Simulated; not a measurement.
## The stack of stanene under honeycomb InSb, upper layer turned by 180° between two gates

Aim: charge, voltage and capacitance of the stack of stanene under honeycomb InSb, upper layer turned by 180° in a field-effect set-up.

Method: plane-wave DFT, PBE-D3(BJ), built-in PAW.

### Step 1. The starting structure

The cell holds 4 atoms: 2 Sn, 1 Sb and 1 In. Cell: a = 4.660 Å, b = 4.660 Å, c = 40.200 Å, α = 90.0°, β = 90.0°, γ = 120.0°. Regions: layer 1: stanene, 2 atoms (2 Sn); layer 2: honeycomb InSb, 2 atoms (1 Sb and 1 In). Vacuum lies along c.

### Step 2. Relaxing the slab

The starting cell is a guess, so the in-plane lattice and the atoms are relaxed first, with the slab cut off from its images along the normal.

The input, input.yaml:

```yaml
crystal:
  lattice:
    - [4.66, 0.0, 0.0]
    - [-2.33, 4.0356783816, 0.0]
    - [0.0, 0.0, 40.1999999998]
  atoms:
    - { symbol: Sn, position: [0.6666666667, 0.3333333333, 0.4427860697] }
    - { symbol: Sn, position: [0.3333333333, 0.6666666667, 0.4639303483] }
    - { symbol: Sb, position: [0.6666666667, 0.3333333333, 0.5385572139] }
    - { symbol: In, position: [0.0, 0.0, 0.5572139303] }
  periodic: [true, true, false]
kpoints:
  mp_grid: { grid: [12, 12, 1] }
hamiltonian:
  xc: pbe
  dispersion: d3bj
scf:
  occupations: { method: fermi_dirac, width: 0.05 }
  convergence: { dr2_threshold: 1.0e-09 }
relax:
  f_tol: 0.004
  max_steps: 90
  cell: {}
output:
  write_potential: true
  write_density: true
  volumetric_format: npy
```

On the command line:

```bash
$ dft run input.yaml --threads 4 --pin off --max-ram 12288MiB --backend cpu --events-out ev --progress --plain --runs-dir out
```

Numbers of over 12 decimals in the logs are rounded to 6 here.

Output:

```text
Warning: relax.cell: scf.convergence.dr2_threshold = 1e-9 eV is looser than the 1.8765246773e-10 eV advised for a relaxation that steers and ends on the stress (1e-10 eV for each atom of the cell: 4, times the square of relax.cell.stress_2d_tol = 0.05 N/m over 14.6 Å (the atoms' height at the walk's start and 5 Å past either face), 3.425e-2 GPa, over a crystal's default 0.05). What an SCF threshold leaves in a stress goes as its square root, and in the free energy as the threshold itself, and one threshold admits the most on a small cell: [figures from the program's tests cut] Set scf.convergence.dr2_threshold to 1.8765246773e-10 eV or tighter. [rest of the remark cut]
Engine: dft, aarch64-unknown-linux-gnu
Pseudopotentials: kind: paw
Pseudopotential: Sn, paw, valence charge 14, recommended cutoff 420 eV (normal), Sn.paw
Pseudopotential: Sb, paw, valence charge 15, recommended cutoff 420 eV (normal), Sb.paw
Pseudopotential: In, paw, valence charge 13, recommended cutoff 420 eV (normal), In.paw
Functional definition: PBE
  parameter kappa = 0.804
  parameter beta = 0.066725
  exchange = pbe_x(kappa = kappa, mu = beta*pi^2/3)
  correlation = pbe_c(beta = beta)
Crystal: 4 atoms, lattice volume = 756.012 Å³
Basis set: ecut = 420 eV, 14817 PW (Γ), exchange–correlation on 64×64×540 points (8 copies of the dense FFT grid, shifted against one another)
Bands: 34, of which v1, the nominal top of the filled ones, is band 28 counted from 1 (27 counted from 0)
Symmetry: 6 space group operations
Space group: P3m1 (ITA 156), of the structure as read, at distance tolerance 9.1e-5 Å
k-points: 19 of 144 (time reversal used)
Non-local potential: Sn, projectors of the file, l = 0: 2, l = 1: 2, l = 2: 2, l = 3: 2
Non-local potential: Sb, projectors of the file, l = 0: 2, l = 1: 2, l = 2: 2, l = 3: 2
Non-local potential: In, projectors of the file, l = 0: 2, l = 1: 2, l = 2: 2, l = 3: 2
PAW form: soft (Blöchl's): semilocal exchange-correlation on the pseudo side does not see the compensation charge
PAW one-centre angular grid: Sn, 590 points (default); XC on 64 Gauss nodes
PAW one-centre angular grid: Sb, 590 points (default); XC on 64 Gauss nodes
PAW one-centre angular grid: In, 590 points (default); XC on 64 Gauss nodes
Initial density: superposition of atomic densities (neutral atoms: chi_scale 0, normalization atom), corrected by the library's trained network
Initial wavefunctions: pseudopotential atomic-orbital guess
Functional: x = pbe(κ = 0.804, μ = 0.219515), c = pbe(β = 0.066725)
SCF iter   1: F=—  HF=-24130.409726 eV  |F-HF|=—  |Δ(HF+E_count)|=         —  Δρ=1.26e-3  dr2=1.47e-1  ethr=1.77e-3  ⟨swp⟩=12.5  Hψ=4005  notcnv=0
preconditioner: auto → LDOS  [insulator: Δε(μ)=0.449 eV  Ē_g=10.755 eV  σ=0.050 eV  W_gap=0.89  n_scr=88 (ndim 8)  ℏωp=6.9 eV  f_vac=0.779  D(μ)=0.26/eV (n_scr^D=2)  ε∞_Penn≈1.4  β→1.0]
SCF iter   2: F=—  HF=-24130.464304 eV  |F-HF|=—  |Δ(HF+E_count)|=   5.46e-2  Δρ=2.08e-3  dr2=8.88e-1  ethr=2.62e-4  ⟨swp⟩=6.1  Hψ=1805  notcnv=0  defer=4  recentre
SCF iter   3: F=—  HF=-24130.398470 eV  |F-HF|=—  |Δ(HF+E_count)|=   6.58e-2  Δρ=6.55e-4  dr2=4.80e-2  ethr=2.62e-4  ⟨swp⟩=4.9  Hψ=1818  notcnv=0  defer=4
SCF iter   4: F=—  HF=-24130.394403 eV  |F-HF|=—  |Δ(HF+E_count)|=   4.07e-3  Δρ=1.42e-4  dr2=6.67e-4  ethr=8.58e-5  ⟨swp⟩=2.6  Hψ=1002  notcnv=0  defer=4
SCF iter   5: F=—  HF=-24130.394421 eV  |F-HF|=—  |Δ(HF+E_count)|=   1.74e-5  Δρ=5.41e-5  dr2=8.04e-5  ethr=1.19e-6  ⟨swp⟩=3.1  Hψ=1174  notcnv=0  defer=4
SCF iter   6: F=—  HF=-24130.394446 eV  |F-HF|=—  |Δ(HF+E_count)|=   2.51e-5  Δρ=3.28e-5  dr2=3.34e-5  ethr=1.44e-7  ⟨swp⟩=3.1  Hψ=1240  notcnv=0  defer=4
SCF iter   7: F=—  HF=-24130.394442 eV  |F-HF|=—  |Δ(HF+E_count)|=   3.13e-6  Δρ=1.15e-5  dr2=2.29e-6  ethr=5.97e-8  ⟨swp⟩=3.1  Hψ=969  notcnv=0  defer=4
SCF iter   8: F=—  HF=-24130.394487 eV  |F-HF|=—  |Δ(HF+E_count)|=   4.49e-5  Δρ=2.28e-6  dr2=8.96e-8  ethr=4.10e-9  ⟨swp⟩=2.8  Hψ=1242  notcnv=0  defer=4
SCF iter   9: F=—  HF=-24130.394487 eV  |F-HF|=—  |Δ(HF+E_count)|=   4.78e-8  Δρ=6.59e-7  dr2=6.88e-9  ethr=1.60e-10  ⟨swp⟩=3.2  Hψ=1338  notcnv=0  defer=4
SCF iter  10: F=-24130.394487 eV  HF=-24130.394487 eV  |F-HF|=1.59e-9  |Δ(HF+E_count)|=   1.33e-8  Δρ=2.25e-7  dr2=4.63e-10  ethr=1.79e-12  ⟨swp⟩=12.6  Hψ=5093  notcnv=0
SCF 1 converged in 10 iterations: F = -24130.394487 eV  dr2 = 4.63e-10
  greatest PAW one-centre occupation: 0.996 electrons in one spin orbital (limit 2), on the Sb atom at site 2 (counted from 0), in its partial waves of l = 2
relax step   1: F+E_penalty+E_count = -24130.39448744 eV  Δ(F+E_penalty+E_count) = +0.000e0 eV  max|allowed force component| = 3.788e-1 eV/Å  Δτ_max = 0.0000 Å  P = +0.567 N/m  Ω = 756.012 Å³  fix = [c, alpha, beta]  reactions: c +0.000 N/m  (10 SCF iters, accepted)
Crystal: 4 atoms, lattice volume = 755.759 Å³
Basis set: ecut = 420 eV, 14793 PW (Γ), exchange–correlation on 64×64×540 points (8 copies of the dense FFT grid, shifted against one another)
Initial density: handed on by an earlier stage of this run
Initial wavefunctions: those handed on with the density
iter 1 solved again at ethr=1.17e-4 eV; its pass at ethr=3.10e-3 eV (dr2=6.57e-2 eV) is discarded
SCF iter   1: F=—  HF=-24130.477278 eV  |F-HF|=—  |Δ(HF+E_count)|=         —  Δρ=2.12e-3  dr2=6.82e-2  ethr=1.17e-4  ⟨swp⟩=3.2  Hψ=4150  notcnv=0
preconditioner: auto → LDOS  [metal: Δε(μ)=0.077 eV  Ē_g=6.734 eV  σ=0.050 eV  W_gap=0.35  n_scr=88 (ndim 8)  ℏωp=5.4 eV  f_vac=0.781  D(μ)=0.85/eV (n_scr^D=4)  β→1.0]
SCF iter   2: F=—  HF=-24130.476217 eV  |F-HF|=—  |Δ(HF+E_count)|=   1.06e-3  Δρ=1.06e-3  dr2=5.11e-2  ethr=1.17e-4  ⟨swp⟩=4.4  Hψ=1468  notcnv=0  defer=3
SCF iter   3: F=—  HF=-24130.469313 eV  |F-HF|=—  |Δ(HF+E_count)|=   6.90e-3  Δρ=4.07e-4  dr2=4.78e-3  ethr=9.12e-5  ⟨swp⟩=3.8  Hψ=1315  notcnv=0  defer=2
SCF iter   4: F=—  HF=-24130.468479 eV  |F-HF|=—  |Δ(HF+E_count)|=   8.33e-4  Δρ=7.76e-5  dr2=3.26e-4  ethr=8.54e-6  ⟨swp⟩=3.4  Hψ=1373  notcnv=0
SCF iter   5: F=—  HF=-24130.468474 eV  |F-HF|=—  |Δ(HF+E_count)|=   5.57e-6  Δρ=2.27e-5  dr2=9.02e-6  ethr=5.81e-7  ⟨swp⟩=2.3  Hψ=821  notcnv=0
SCF iter   6: F=—  HF=-24130.468478 eV  |F-HF|=—  |Δ(HF+E_count)|=   3.91e-6  Δρ=6.68e-6  dr2=3.56e-7  ethr=1.61e-8  ⟨swp⟩=2.9  Hψ=1182  notcnv=0
SCF iter   7: F=—  HF=-24130.468524 eV  |F-HF|=—  |Δ(HF+E_count)|=   4.63e-5  Δρ=2.41e-6  dr2=4.80e-8  ethr=6.35e-10  ⟨swp⟩=2.8  Hψ=1261  notcnv=0
SCF iter   8: F=—  HF=-24130.468524 eV  |F-HF|=—  |Δ(HF+E_count)|=   1.48e-7  Δρ=7.70e-7  dr2=5.81e-9  ethr=8.57e-11  ⟨swp⟩=3.2  Hψ=1406  notcnv=0
[...]
SCF 3 converged in 10 iterations: F = -24130.491700 eV  dr2 = 1.38e-10
relax step   3: F+E_penalty+E_count = -24130.49169993 eV  Δ(F+E_penalty+E_count) = -2.318e-2 eV  max|allowed force component| = 2.530e-1 eV/Å  Δτ_max = 0.1929 Å  P = +0.876 N/m  Ω = 762.980 Å³  energy of the carried Pulay correction = -2.313e-4 eV  fix = [c, alpha, beta]  reactions: c +0.000 N/m  (10 SCF iters, accepted)
[...]
relax step   4: F+E_penalty+E_count = -24130.50841883 eV  Δ(F+E_penalty+E_count) = -1.672e-2 eV  max|allowed force component| = 4.780e-2 eV/Å  Δτ_max = 0.0534 Å  P = +0.157 N/m  Ω = 771.258 Å³  energy of the carried Pulay correction = -5.032e-4 eV  fix = [c, alpha, beta]  reactions: c +0.000 N/m  (8 SCF iters, accepted)
[...]
relax step   5: F+E_penalty+E_count = -24130.50911877 eV  Δ(F+E_penalty+E_count) = -6.999e-4 eV  max|allowed force component| = 1.188e-2 eV/Å  Δτ_max = 0.0127 Å  P = +0.021 N/m  Ω = 773.452 Å³  energy of the carried Pulay correction = -5.748e-4 eV  fix = [c, alpha, beta]  reactions: c +0.000 N/m  (8 SCF iters, accepted)
[...]
relax step   6: F+E_penalty+E_count = -24130.50912136 eV  Δ(F+E_penalty+E_count) = -2.582e-6 eV  max|allowed force component| = 6.607e-3 eV/Å  Δτ_max = 0.0074 Å  P = +0.005 N/m  Ω = 773.540 Å³  energy of the carried Pulay correction = -5.777e-4 eV  fix = [c, alpha, beta]  reactions: c +0.000 N/m  (7 SCF iters, accepted)
[...]
relax step   7: F+E_penalty+E_count = -24130.50915214 eV  Δ(F+E_penalty+E_count) = -3.078e-5 eV  max|allowed force component| = 1.827e-3 eV/Å  Δτ_max = 0.0042 Å  P = +0.015 N/m  Ω = 773.708 Å³  energy of the carried Pulay correction = -5.831e-4 eV  fix = [c, alpha, beta]  reactions: c +0.000 N/m  (6 SCF iters, accepted)
[...]
relax step   8: F+E_penalty+E_count = -24130.50915183 eV  Δ(F+E_penalty+E_count) = +3.081e-7 eV  max|allowed force component| = 1.888e-3 eV/Å  Δτ_max = 0.0015 Å  P = +0.012 N/m  Ω = 774.075 Å³  energy of the carried Pulay correction = -5.951e-4 eV  fix = [c, alpha, beta]  reactions: c +0.000 N/m  (5 SCF iters, accepted)
[...]
relax step   9: F+E_penalty+E_count = -24130.50912778 eV  Δ(F+E_penalty+E_count) = +2.405e-5 eV  max|allowed force component| = 8.942e-4 eV/Å  Δτ_max = 0.0054 Å  P = +0.001 N/m  Ω = 775.561 Å³  energy of the carried Pulay correction = -6.434e-4 eV  fix = [c, alpha, beta]  reactions: c +0.000 N/m  (6 SCF iters, accepted)
Initial wavefunctions: pseudopotential atomic-orbital guess (no wavefunctions were taken with the density)
iter 1 solved again at ethr=1.45e-6 eV; its pass at ethr=3.10e-3 eV (dr2=8.13e-4 eV) is discarded
SCF iter   1: F=—  HF=-24130.509649 eV  |F-HF|=—  |Δ(HF+E_count)|=         —  Δρ=1.30e-5  dr2=2.37e-7  ethr=1.45e-6  ⟨swp⟩=4.9  Hψ=5876  notcnv=0
eigensolver tolerance schedule: the retry pair's looser diagonalisation over-reported the residual by 3436.31 of it (diagonalisation noise at an unbounded share of the residual, at the tolerance the schedule requests for it); recorded, not acted on — ethr = c·dr2/N_el stays at c = 1.0e-1
preconditioner: auto → LDOS  [insulator: Δε(μ)=0.120 eV  Ē_g=10.615 eV  σ=0.050 eV  W_gap=0.50  n_scr=88 (ndim 8)  ℏωp=6.8 eV  f_vac=0.789  D(μ)=1.13/eV (n_scr^D=6)  ε∞_Penn≈1.4  β→1.0]
SCF iter   2: F=—  HF=-24130.509706 eV  |F-HF|=—  |Δ(HF+E_count)|=   5.65e-5  Δρ=5.26e-6  dr2=1.46e-7  ethr=4.22e-10  ⟨swp⟩=5.1  Hψ=2127  notcnv=0
SCF iter   3: F=—  HF=-24130.509706 eV  |F-HF|=—  |Δ(HF+E_count)|=   3.25e-7  Δρ=1.10e-6  dr2=8.72e-9  ethr=2.61e-10  ⟨swp⟩=2.0  Hψ=1084  notcnv=0
SCF iter   4: F=-24130.509706 eV  HF=-24130.509706 eV  |F-HF|=3.20e-8  |Δ(HF+E_count)|=   2.21e-7  Δρ=2.04e-7  dr2=3.53e-10  ethr=1.79e-12  ⟨swp⟩=15.8  Hψ=6113  notcnv=0
SCF 10 converged in 4 iterations: F = -24130.509706 eV  dr2 = 3.53e-10
relax step  10: F+E_penalty+E_count = -24130.50970578 eV  Δ(F+E_penalty+E_count) = -5.780e-4 eV  max|allowed force component| = 1.002e-3 eV/Å  Δτ_max = 0.0000 Å  P = -0.003 N/m  Ω = 775.561 Å³  fix = [c, alpha, beta]  reactions: c -0.000 N/m  stress off target by 2.63e-3 N/m on what of the cell is left free  SCF on the basis re-selected at this cell (its energy is not comparable with the rows above)  (4 SCF iters)
basis re-selected at this cell: Δ(F+E_penalty+E_count) = -5.780e-4 eV, ΔP = -0.003 N/m vs the last step (what re-selecting the basis moved, of the pressure what is left beyond the Pulay correction that the steps carried, after the strain that the cell walked since its last selection, with what the two solves' SCF thresholds leave and, on support functions, any second-order correction that the steps lacked; it is no m [...]
WARN: The output density's exchange-correlation potential varies sharply where the density is thin. Do not read a vacuum level from v_tot or v_xc, or from such a field of the output density. On a cell that repeats whose density bears no net charge and no dipole along the vacuum's axis use v_es (v_loc + v_h of the components); under efield.dipole_correction with no amplitude use v_es + v_field, which holds any externa [...]
SCF converged after 4 iterations
Free energy (F): -24130.509706 eV
Harris-Foulkes:  -24130.509706 eV  (|F-HF|=3.20e-8)
Internal energy: -24130.499123 eV  (E = F + TS)
E sigma→0 (E₀):  -24130.504414 eV
Entropy (-TS):   -0.010583 eV (-2.646 meV/atom)
Fermi energy:    -3.776916 eV
--- Per-component energies (eV) ---
  E_band       = -1145.226622
  E_kinetic    = 819.207077
  E_local      = -123179.411200  (includes V_loc(G=0)·N_el)
  E_nonlocal   = 663.362125
  E_hartree    = 61219.591608
  E_xc         = -1117.391209
  E_vxc        = -385.091299  (∫ρ·V_xc dr)
  E_paw        = -16999.108442  (= ΣΔE_a)
  E_vpaw       = -1502.475392  (= ΣTr[D̂ρ^β])
  E_aug_tail   = 0.000023  (compensation charges beyond the density's cutoff)
  E_ewald      = 54464.163507
  E_disp       = -0.912613  (pairwise vdW)
  E_smearing   = -0.010583  (= −TS)
  E_closure    = 0.000000  (closes the sum)
  Σ components = -24130.509706   (vs F -24130.509706, Δ=0.00e0)
--- Forces (eV/Å), atoms counted from 1 ---
  atom   1  Sn     0.00000000    -0.00000000     0.00062001
  atom   2  Sn    -0.00000000     0.00000000    -0.00100234
  atom   3  Sb     0.00000000     0.00000000     0.00014986
  atom   4  In    -0.00000000    -0.00000000     0.00023120
  max |Σ_I F_I| component: 1.26e-6 eV/Å
--- 2D stress c σ (N/m, compression-positive) ---
       -0.002625      -0.000000       0.000000
       -0.000000      -0.002625       0.000000
        0.000000       0.000000      -0.000000
  P = ½ c Tr σ = -0.0026 N/m
--- Band table (eV; the first three rows and the last of 19) ---
  k-point 0: bands = [... 24 lower, -5.0058, -5.0058, -4.0479, -3.9134, -3.9134, -3.3020, -1.7741, -1.3879, ... 2 higher]
  k-point 1: bands = [... 24 lower, -5.1379, -5.0797, -4.7464, -3.9681, -3.2742, -2.9146, -1.9893, -1.5209, ... 2 higher]
  k-point 2: bands = [... 24 lower, -5.8760, -5.4325, -4.6345, -4.1395, -3.1103, -2.5512, -2.0196, -1.5089, ... 2 higher]
  k-point 18: bands = [... 24 lower, -6.9292, -6.6323, -5.8677, -3.8074, -3.5684, -2.7189, -0.2225, -0.2033, ... 2 higher]
  the weakly bound empty levels are not read free of the cell's end (no_gap_told)
--- Relaxed structure (9 steps of the walk, 9 accepted, 1 SCFs on fresh bases) ---
  F+E_penalty+E_count = -24130.50970578 eV   max|allowed force component| = 1.002e-3 eV/Å   (the final SCF, on the basis selected at the relaxed cell)
  cell:  # Å, volume = 775.5612 Å³
    - [4.719866, 2.21549908933953e-18, 0]
    - [-2.359933, 4.087524, 0]
    - [0, 0, 40.1999999998]
  atoms:
    - { symbol: Sn, position: [0.666667, 0.333333, 0.446703] }
    - { symbol: Sn, position: [0.333333, 0.666667, 0.473233] }
    - { symbol: Sb, position: [0.666667, 0.333333, 0.528935] }
    - { symbol: In, position: [-2.825702995251615e-17, -1.8503717076008893e-17, 0.553616] }
```

It took 2.3 min on 4 threads of Arm Neoverse V1, shared host; peak memory 1.3 GiB.

Relaxation path:

```
step  energy less that of the first step (eV)  largest force component (eV/Å)  volume (Å³)
   1                                   0.0000                          0.3788       756.01
   2                                  -0.0740                          0.1130       755.76
   3                                  -0.0972                          0.2530       762.98
   4                                  -0.1139                          0.0478       771.26
   5                                  -0.1146                          0.0119       773.45
   6                                  -0.1146                          0.0066       773.54
   7                                  -0.1147                          0.0018       773.71
   8                                  -0.1147                          0.0019       774.08
   9                                  -0.1146                          0.0009       775.56
 10*                                  -0.1152                          0.0010       775.56
```

Relaxation steps marked * repeat the geometry before them on a plane-wave basis chosen anew for their cell, so energy and pressure can jump there.

The run keeps the 6 symmetry operations that it works with, so distortions that break them were not tested.

```
cell as run  before  after  change
      a (Å)   4.660  4.720  +1.3 %
      b (Å)   4.660  4.720  +1.3 %
```

The atoms that moved most (Å, along periodic axes as changes of fractional coordinates times the final cell, across vacuum about the mean position):

| atom | dx | dy | dz | length |
| --- | --- | --- | --- | --- |
| Sb3 | 0.000 | 0.000 | -0.387 | 0.387 |
| Sn2 | 0.000 | 0.000 | 0.374 | 0.374 |
| Sn1 | 0.000 | 0.000 | 0.157 | 0.157 |
| In4 | 0.000 | 0.000 | -0.145 | 0.145 |

The relaxed structure:

```cif
data_structure
_symmetry_space_group_name_H-M 'P 1'
_symmetry_Int_Tables_number 1
_cell_length_a 4.7199
_cell_length_b 4.7199
_cell_length_c 40.2000
_cell_angle_alpha 90.000
_cell_angle_beta 90.000
_cell_angle_gamma 120.000
_cell_volume 775.56
loop_
_atom_site_label
_atom_site_type_symbol
_atom_site_fract_x
_atom_site_fract_y
_atom_site_fract_z
_atom_site_occupancy
Sn1 Sn 0.66667 0.33333 0.44670 1
Sn2 Sn 0.33333 0.66667 0.47323 1
Sb3 Sb 0.66667 0.33333 0.52894 1
In4 In 0.00000 0.00000 0.55362 1
```

This step gave:

- energy at zero smearing: -24130.5044 eV

The lattice constant a goes from 4.660 to 4.720 Å.

(Part 1 of 4 ends here.)

[Logs are printed without paths, hosts, clocks, repeated set-up lines and the standing remarks that a program may print on its own settings, such as how far it seeks lower states.]

[Hosts, paths, dates, database ids (printed as entryN), source tags and the programs' standing remarks are cut or masked in the printed files.]

[Maps of the electrostatic potential energy from the program leave out the sawtooth potential of an applied field or a dipole correction, so their vacuum need not be flat; planar profiles and work functions include it.]
